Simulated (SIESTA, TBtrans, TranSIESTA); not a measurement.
**5 layers of Nb in Li(100), on the host's in-plane sites (relaxed at zero bias, lead layers held): electron transport**

Which level of theory is enough for the transmission of 5 layers of Nb in Li(100), on the host's in-plane sites (relaxed at zero bias, lead layers held)? The current runs along the third cell vector; the first and last atoms are layers of the leads.

Main program and level: SIESTA 5.4.2, TranSIESTA 5.4.2 and TBtrans 5.4.2; PBE, numerical atomic orbitals (DZP), PseudoDojo norm-conserving files converted to PSML; other levels are named step by step, in the first sound run; inputs show where later runs differ.

### Step 1. The structure

The cell holds 18 atoms: 13 Li and 5 Nb. Its edges and angles: a = 3.440 Å, b = 3.440 Å, c = 30.091 Å, α = 90.0°, β = 90.0°, γ = 90.0°. Regions: left electrode layer, 4 atoms (4 Li); scattering region, 10 atoms (5 Li and 5 Nb); right electrode layer, 4 atoms (4 Li). The structure's axis is c.

### Step 2. Relaxation with the leads held

Contact distances set the coupling to the leads, so they are relaxed before any transport step; the lead layers are held so that they stay copies of the electrode cell.

Input file RELAX.fdf:

```
SystemLabel RELAX
NumberOfAtoms 18
NumberOfSpecies 2
%block ChemicalSpeciesLabel
  1 3 Li
  2 41 Nb
%endblock ChemicalSpeciesLabel
LatticeConstant 1.0 Ang
%block LatticeVectors
  3.440000 0.000000 0.000000
  0.000000 3.440000 0.000000
  0.000000 0.000000 30.091030
%endblock LatticeVectors
AtomicCoordinatesFormat Ang
%block AtomicCoordinatesAndAtomicSpecies
  0.000000 0.000000 0.860000 1
  1.720000 1.720000 2.580000 1
  0.000000 0.000000 4.300000 1
  1.720000 1.720000 6.020000 1
  0.000000 0.000000 7.740000 1
  1.720000 1.720000 9.460000 1
  0.000000 0.000000 11.093103 2
  1.720000 1.720000 12.639309 2
  0.000000 0.000000 14.185515 2
  1.720000 1.720000 15.731721 2
  0.000000 0.000000 17.277927 2
  1.720000 1.720000 18.911030 1
  0.000000 0.000000 20.631030 1
  1.720000 1.720000 22.351030 1
  0.000000 0.000000 24.071030 1
  1.720000 1.720000 25.791030 1
  0.000000 0.000000 27.511030 1
  1.720000 1.720000 29.231030 1
%endblock AtomicCoordinatesAndAtomicSpecies
XC.Functional GGA
XC.Authors PBE
PAO.BasisSize DZP
PAO.EnergyShift 0.01 Ry
PAO.SplitNorm 0.15
Mesh.Cutoff 300 Ry
ElectronicTemperature 800 K
Spin non-polarized
MaxSCFIterations 70
SCF.MustConverge true
SCF.DM.Tolerance 0.0002
SCF.H.Tolerance 0.002 eV
SCF.Mixer.Method Pulay
SCF.Mixer.Weight 0.05
SCF.Mixer.History 10
WriteMullikenPop 1
PAO.Polarization.NonPerturbative true
%block kgrid.MonkhorstPack
  8 0 0 0.0
  0 8 0 0.0
  0 0 2 0.0
%endblock kgrid.MonkhorstPack
Diag.ParallelOverK true
MD.TypeOfRun Broyden
MD.Steps 40
MD.MaxForceTol 0.05 eV/Ang
MD.MaxDispl 0.15 Ang
Geometry.Must.Converge false
WriteForces true
WriteMDXmol true
%block Geometry.Constraints
  atom [1 -- 4]
  atom [15 -- 18]
%endblock Geometry.Constraints
```

Started as:

```
OMP_NUM_THREADS=1 mpirun -n 4 siesta RELAX.fdf > relax.out
```

Log:

```text
[set-up: chosen lines alone; mixer, timer, moment and ruler lines and repeats of a warning are left out throughout]
                           *  WELCOME TO SIESTA  *
reinit: Reading from file RELAX.fdf
reinit: System Label: RELAX
Semicore shell(s) with  2 electrons included in the valence for Li
Semicore shell(s) with  8 electrons included in the valence for Nb
%block PAO.Basis                 # Define Basis set
# WARNING: This information might be incomplete!
Li                    3                    # Species label, number of l-shells
 n=1   0   1                         # n, l, Nzeta
   2.447
   1.000
 n=2   0   2                         # n, l, Nzeta
   8.986      6.783
   1.000      1.000
 n=2   1   1                         # n, l, Nzeta
   8.986
   1.000
Nb                    5                    # Species label, number of l-shells
 n=4   0   1                         # n, l, Nzeta
   3.051
   1.000
 n=5   0   2                         # n, l, Nzeta
   7.969      5.996
   1.000      1.000
 n=4   1   1                         # n, l, Nzeta
   3.497
   1.000
 n=5   1   1                         # n, l, Nzeta
   7.969
   1.000
 n=4   2   2                         # n, l, Nzeta
   6.142      4.248
   1.000      1.000
%endblock PAO.Basis
siesta: System type = bulk
initatomlists: Number of atoms, orbitals, and projectors:     18   173   194
redata: Spin configuration                          = none
redata: Mesh Cutoff                                 =   300.0000 Ry
redata: Max. number of SCF Iter                     =       70
Total number of electrons:   104.000000
siesta: k-grid: Number of k-points = 77
  [ 1 -- 4 ]
  [ 15 -- 18 ]
                        Begin Broyden opt. move =      0
Attempting to read DM from file... Failed...
InitMesh: MESH = 36 x 36 x 320 = 414720
InitMesh: Mesh cutoff (required, used) =   300.000   302.684 Ry
[...]
iscf     Eharris(eV)        E_KS(eV)     FreeEng(eV)     dDmax    Ef(eV) dHmax(eV)
   scf:    1    -5997.631361    -9361.098687    -9361.270544  0.672922 -4.404998315.851617
   scf:    2     5241.918147    -7194.662956    -7194.798616  3.482165-13.425131512.003124
   scf:    3   -10594.015197    -9274.011865    -9274.117176  3.044684 -6.560574290.625570
   scf:    4    -9825.726074    -9556.682907    -9556.771973  0.137918 -6.053315265.467339
   scf:    5    -9053.942322    -9310.269799    -9310.363162  0.108101 -6.672345287.589442
   scf:    6    -9567.541939   -10805.179861   -10805.374723  0.748679 -5.395746110.535265
   scf:    7   -10827.060408   -10816.263857   -10816.455386  0.007932 -5.406948107.025813
   scf:    8    -9583.536412   -10326.542960   -10326.702040  0.322823 -4.982121190.239786
   scf:    9   -10324.336121   -10325.440727   -10325.599540  0.002261 -4.981676190.520855
   scf:   10   -11151.586483   -10809.506777   -10809.713097  0.171916 -5.176540102.261596
   scf:   11    -5841.363554    -9626.324554    -9626.427249  0.554571 -8.029239253.177891
   scf:   12   -10180.240414    -9916.899303    -9917.025571  0.221473 -7.359812233.352031
[... 106 or more further cycles, with the geometry moves between them ...]
   scf:   15   -11015.063846   -11015.063827   -11015.247068  0.000299 -5.563542  0.016410
   scf:   16   -11015.063853   -11015.063849   -11015.247077  0.000246 -5.563338  0.016676
   scf:   17   -11015.063844   -11015.063848   -11015.247082  0.000036 -5.563369  0.002991
   scf:   18   -11015.063849   -11015.063849   -11015.247082  0.000008 -5.563357  0.001383
SCF Convergence by DM+H criterion
max |DM_out - DM_in|         :     0.0000080952
max |H_out - H_in|      (eV) :     0.0013831205
SCF cycle converged after 18 iterations
[...]
siesta: E_KS(eV) =           -11015.0638
[...]
Max    0.057790    constrained
[...]
Begin Broyden opt. move =      5
[...]
InitMesh: MESH = 36 x 36 x 320 = 414720
InitMesh: Mesh cutoff (required, used) =   300.000   302.684 Ry
[...]
iscf     Eharris(eV)        E_KS(eV)     FreeEng(eV)     dDmax    Ef(eV) dHmax(eV)
   scf:    1   -11014.939856   -11015.009537   -11015.193328  0.002972 -5.567321  1.785669
   scf:    2    -7580.349989    -9872.904157    -9873.105873  0.325252 -5.021371253.236183
   scf:    3   -11021.594034   -11015.063515   -11015.246950  0.323942 -5.563795  0.119280
   scf:    4   -11015.063446   -11015.063700   -11015.247085  0.000430 -5.563458  0.080839
   scf:    5   -11015.063862   -11015.063854   -11015.247233  0.000200 -5.563413  0.010476
   scf:    6   -11015.063865   -11015.063861   -11015.247236  0.000072 -5.563400  0.007650
   scf:    7   -11015.063865   -11015.063863   -11015.247238  0.000035 -5.563401  0.002641
   scf:    8   -11015.063867   -11015.063865   -11015.247239  0.000054 -5.563402  0.001662
SCF Convergence by DM+H criterion
max |DM_out - DM_in|         :     0.0000538856
max |H_out - H_in|      (eV) :     0.0016624159
SCF cycle converged after 8 iterations
[...]
siesta: E_KS(eV) =           -11015.0639
[...]
Max    0.043781    constrained
[...]
outcoor: Relaxed atomic coordinates (Ang):
[...]
siesta: Final energy (eV):
siesta:  Band Struct. =   -3317.152658
siesta:       Kinetic =    4304.705723
siesta:       Hartree =   29837.286793
siesta:         Edftu =       0.000000
siesta:       Eso     =       0.000000
siesta:    Ext. field =       0.000000
siesta:         Exch. =   -2205.868910
siesta:         Corr. =    -156.208106
siesta:     Bulk bias =       0.000000
siesta:   Exch.-corr. =   -2362.077016
siesta:  Ion-electron =  -65199.828079
siesta:       Ion-ion =   22404.848713
siesta:       Ekinion =       0.000000
siesta: D3 dispersion =       0.000000
siesta:         Total =  -11015.063865
siesta:         Fermi =      -5.563402
[...]
WARNING: BASIS_ENTHALPY and BASIS_HARRIS_ENTHALPY files are deprecated. They will be removed in future releases.
[...]
Mulliken Atomic Populations:
Atom #   charge [q] valence [e]  Species
     1     0.001261    2.998739  Li
     2     0.002394    2.997606  Li
     3    -0.009409    3.009409  Li
     4     0.017175    2.982825  Li
     5    -0.009020    3.009020  Li
     6    -0.107223    3.107223  Li
     7     0.161960   12.838040  Nb
     8    -0.022238   13.022238  Nb
     9    -0.068440   13.068440  Nb
    10    -0.022214   13.022214  Nb
    11     0.161809   12.838191  Nb
    12    -0.107164    3.107164  Li
    13    -0.009077    3.009077  Li
    14     0.017172    2.982828  Li
    15    -0.009323    3.009323  Li
    16     0.002334    2.997666  Li
    17     0.001225    2.998775  Li
    18    -0.001221    3.001221  Li
--------------------
 Total     0.000000
[...]
Job completed
Job completed
```

The job ended after 4 min (4 MPI ranks of Arm Neoverse V1, shared host; peak memory 0.99 GiB).

The steps of the relaxation:

| step | energy less that of the first step (eV) |
| --- | --- |
| 1 | 0.0000 |
| 2 | -0.1565 |
| 3 | -0.2868 |
| 4 | -0.2893 |
| 5 | -0.2955 |

The atoms that moved most (Å):

| atom | dx | dy | dz | length |
| --- | --- | --- | --- | --- |
| Nb7 | 0.000 | 0.000 | 0.102 | 0.102 |
| Nb11 | 0.000 | 0.000 | -0.101 | 0.101 |
| Nb10 | 0.000 | 0.000 | 0.088 | 0.088 |
| Nb8 | 0.000 | 0.000 | -0.086 | 0.086 |
| Li6 | 0.000 | 0.000 | -0.035 | 0.035 |
| Li12 | 0.000 | 0.000 | 0.035 | 0.035 |
| Li13 | 0.000 | 0.000 | -0.029 | 0.029 |
| Li5 | 0.000 | 0.000 | 0.029 | 0.029 |

The relaxed structure:

```xyz
18
Lattice="3.4400 0.0000 0.0000 0.0000 3.4400 0.0000 0.0000 0.0000 30.0910" Properties=species:S:1:pos:R:3 pbc="T T T"
Li    0.0000    0.0000    0.8600
Li    1.7200    1.7200    2.5800
Li    0.0000    0.0000    4.3000
Li    1.7200    1.7200    6.0200
Li    0.0000    0.0000    7.7689
Li    1.7200    1.7200    9.4254
Nb    0.0000    0.0000   11.1948
Nb    1.7200    1.7200   12.5529
Nb    0.0000    0.0000   14.1854
Nb    1.7200    1.7200   15.8194
Nb    0.0000    0.0000   17.1770
Li    1.7200    1.7200   18.9455
Li    0.0000    0.0000   20.6020
Li    1.7200    1.7200   22.3494
Li    0.0000    0.0000   24.0710
Li    1.7200    1.7200   25.7910
Li    0.0000    0.0000   27.5110
Li    1.7200    1.7200   29.2310
```

Numbers from this step:

```yaml
free_energy: -11015.2472 eV
fermi_energy: -5.563 eV
orbitals: 173
largest_force_component_on_a_free_atom: 0.04378 eV/Å
geometry_steps: 6
```

The path lists 5 of the run's 6 geometries; the energy of the last one is missing from the table. From the first geometry to the last the energy changes by -0.296 eV.

### Step 3. Bulk run of the lead

This step: PBE, numerical atomic orbitals (DZP), PseudoDojo norm-conserving files converted to PSML; periodic bulk run (SIESTA 5.4.2).

System of this step: principal layer of the lead. Symmetry: Im-3m, No. 229, cubic system. Conventional cell: a = 3.440 Å, b = 3.440 Å, c = 3.440 Å, α = 90.00°, β = 90.00°, γ = 90.00°. Nearest to Li lie 8 Li at 2.98 Å.

The half-infinite leads enter through self-energies, which come from the Hamiltonian of one bulk principal layer. This run also gives the lead's Fermi level, to which the junction is matched.

Input file ELEC.fdf:

```
SystemLabel ELEC
NumberOfAtoms 4
NumberOfSpecies 2
%block ChemicalSpeciesLabel
  1 3 Li
  2 41 Nb
%endblock ChemicalSpeciesLabel
LatticeConstant 1.0 Ang
%block LatticeVectors
  3.440000 0.000000 0.000000
  0.000000 3.440000 0.000000
  0.000000 0.000000 6.880000
%endblock LatticeVectors
AtomicCoordinatesFormat Ang
%block AtomicCoordinatesAndAtomicSpecies
  0.000000 0.000000 0.860000 1
  1.720000 1.720000 2.580000 1
  0.000000 0.000000 4.300000 1
  1.720000 1.720000 6.020000 1
%endblock AtomicCoordinatesAndAtomicSpecies
XC.Functional GGA
XC.Authors PBE
PAO.BasisSize DZP
PAO.EnergyShift 0.01 Ry
PAO.SplitNorm 0.15
Mesh.Cutoff 300 Ry
ElectronicTemperature 300 K
Spin non-polarized
MaxSCFIterations 200
SCF.MustConverge true
SCF.DM.Tolerance 0.0001
SCF.H.Tolerance 0.001 eV
SCF.Mixer.Method Pulay
SCF.Mixer.Weight 0.05
SCF.Mixer.History 10
WriteMullikenPop 1
PAO.Polarization.NonPerturbative true
%block kgrid.MonkhorstPack
  8 0 0 0.0
  0 8 0 0.0
  0 0 14 0.0
%endblock kgrid.MonkhorstPack
Diag.ParallelOverK true
TS.HS.Save true
TS.DE.Save true
```

Started as:

```
OMP_NUM_THREADS=1 mpirun -n 4 siesta ELEC.fdf > dzp.lead.out
```

Log:

```text
[set-up: chosen lines alone; mixer, timer, moment and ruler lines and repeats of a warning are left out throughout]
                           *  WELCOME TO SIESTA  *
reinit: Reading from file ELEC.fdf
reinit: System Label: ELEC
Semicore shell(s) with  2 electrons included in the valence for Li
Semicore shell(s) with  8 electrons included in the valence for Nb
%block PAO.Basis                 # Define Basis set
# WARNING: This information might be incomplete!
Li                    3                    # Species label, number of l-shells
 n=1   0   1                         # n, l, Nzeta
   2.447
   1.000
 n=2   0   2                         # n, l, Nzeta
   8.986      6.783
   1.000      1.000
 n=2   1   1                         # n, l, Nzeta
   8.986
   1.000
Nb                    5                    # Species label, number of l-shells
 n=4   0   1                         # n, l, Nzeta
   3.051
   1.000
 n=5   0   2                         # n, l, Nzeta
   7.969      5.996
   1.000      1.000
 n=4   1   1                         # n, l, Nzeta
   3.497
   1.000
 n=5   1   1                         # n, l, Nzeta
   7.969
   1.000
 n=4   2   2                         # n, l, Nzeta
   6.142      4.248
   1.000      1.000
%endblock PAO.Basis
siesta: System type = bulk
initatomlists: Number of atoms, orbitals, and projectors:      4    24    32
redata: Spin configuration                          = none
redata: Mesh Cutoff                                 =   300.0000 Ry
redata: Max. number of SCF Iter                     =      200
Total number of electrons:    12.000000
siesta: k-grid: Number of k-points = 488
Attempting to read DM from file... Failed...
InitMesh: MESH = 36 x 36 x 72 = 93312
InitMesh: Mesh cutoff (required, used) =   300.000   302.684 Ry
[...]
iscf     Eharris(eV)        E_KS(eV)     FreeEng(eV)     dDmax    Ef(eV) dHmax(eV)
   scf:    1     -775.503993     -783.424297     -783.428122  0.734525 -6.026733  0.392562
   scf:    2     -783.424451     -783.424374     -783.428200  0.000375 -6.027466  0.371778
   scf:    3     -783.425646     -783.425030     -783.428878  0.006798 -6.040591  0.000375
   scf:    4     -783.425029     -783.425029     -783.428878  0.000157 -6.040906  0.001675
   scf:    5     -783.425030     -783.425030     -783.428878  0.000037 -6.040877  0.000241
SCF Convergence by DM+H criterion
max |DM_out - DM_in|         :     0.0000366304
max |H_out - H_in|      (eV) :     0.0002410215
SCF cycle converged after 5 iterations
[...]
siesta: E_KS(eV) =             -783.4250
[...]
Max    0.000000    constrained
[...]
siesta: Final energy (eV):
siesta:  Band Struct. =    -450.818310
siesta:       Kinetic =     568.388600
siesta:       Hartree =     195.345214
siesta:         Edftu =       0.000000
siesta:       Eso     =       0.000000
siesta:    Ext. field =       0.000000
siesta:         Exch. =    -171.618235
siesta:         Corr. =     -10.050564
siesta:     Bulk bias =       0.000000
siesta:   Exch.-corr. =    -181.668799
siesta:  Ion-electron =   -1176.336244
siesta:       Ion-ion =    -189.153801
siesta:       Ekinion =       0.000000
siesta: D3 dispersion =       0.000000
siesta:         Total =    -783.425030
siesta:         Fermi =      -6.040877
[...]
WARNING: BASIS_ENTHALPY and BASIS_HARRIS_ENTHALPY files are deprecated. They will be removed in future releases.
[...]
Mulliken Atomic Populations:
Atom #   charge [q] valence [e]  Species
     1     0.000000    3.000000  Li
     2    -0.000000    3.000000  Li
     3     0.000000    3.000000  Li
     4    -0.000000    3.000000  Li
--------------------
 Total     0.000000
[...]
Job completed
Job completed
```

Wall time 4.1 s (4 MPI ranks); peak memory 0.7 GiB.

This step gave:

| Quantity | Value |
| --- | --- |
| free energy | -783.4289 eV |
| Fermi energy | -6.041 eV |
| orbitals | 24 |
| largest coupling past the next principal layer | 0.002195 eV |

SIESTA lists orbital radii in bohr. The longest on the lead's atoms, 8.99 bohr, is 4.76 Å, so two such orbitals overlap up to 9.51 Å; the nearest atoms of layers two apart are 8.94 Å apart. The projectors of the pseudopotentials let the Hamiltonian reach a little farther than the overlap.

A principal layer may touch only the next one. The stored Hamiltonian's elements past the next layer are 0.0022 eV at most, small enough to leave out.

(Continued in part 2 of 5.)

[Logs are printed without paths, hosts, clocks, repeated set-up lines and the standing remarks that a program may print on its own settings, such as how far it seeks lower states.]

[Hosts, paths, dates, database ids (printed as entryN), source tags and the programs' standing remarks are cut or masked in the printed files.]

[The hand estimate by Mott's formula is printed only where it lies within 25 % of the full integral.]
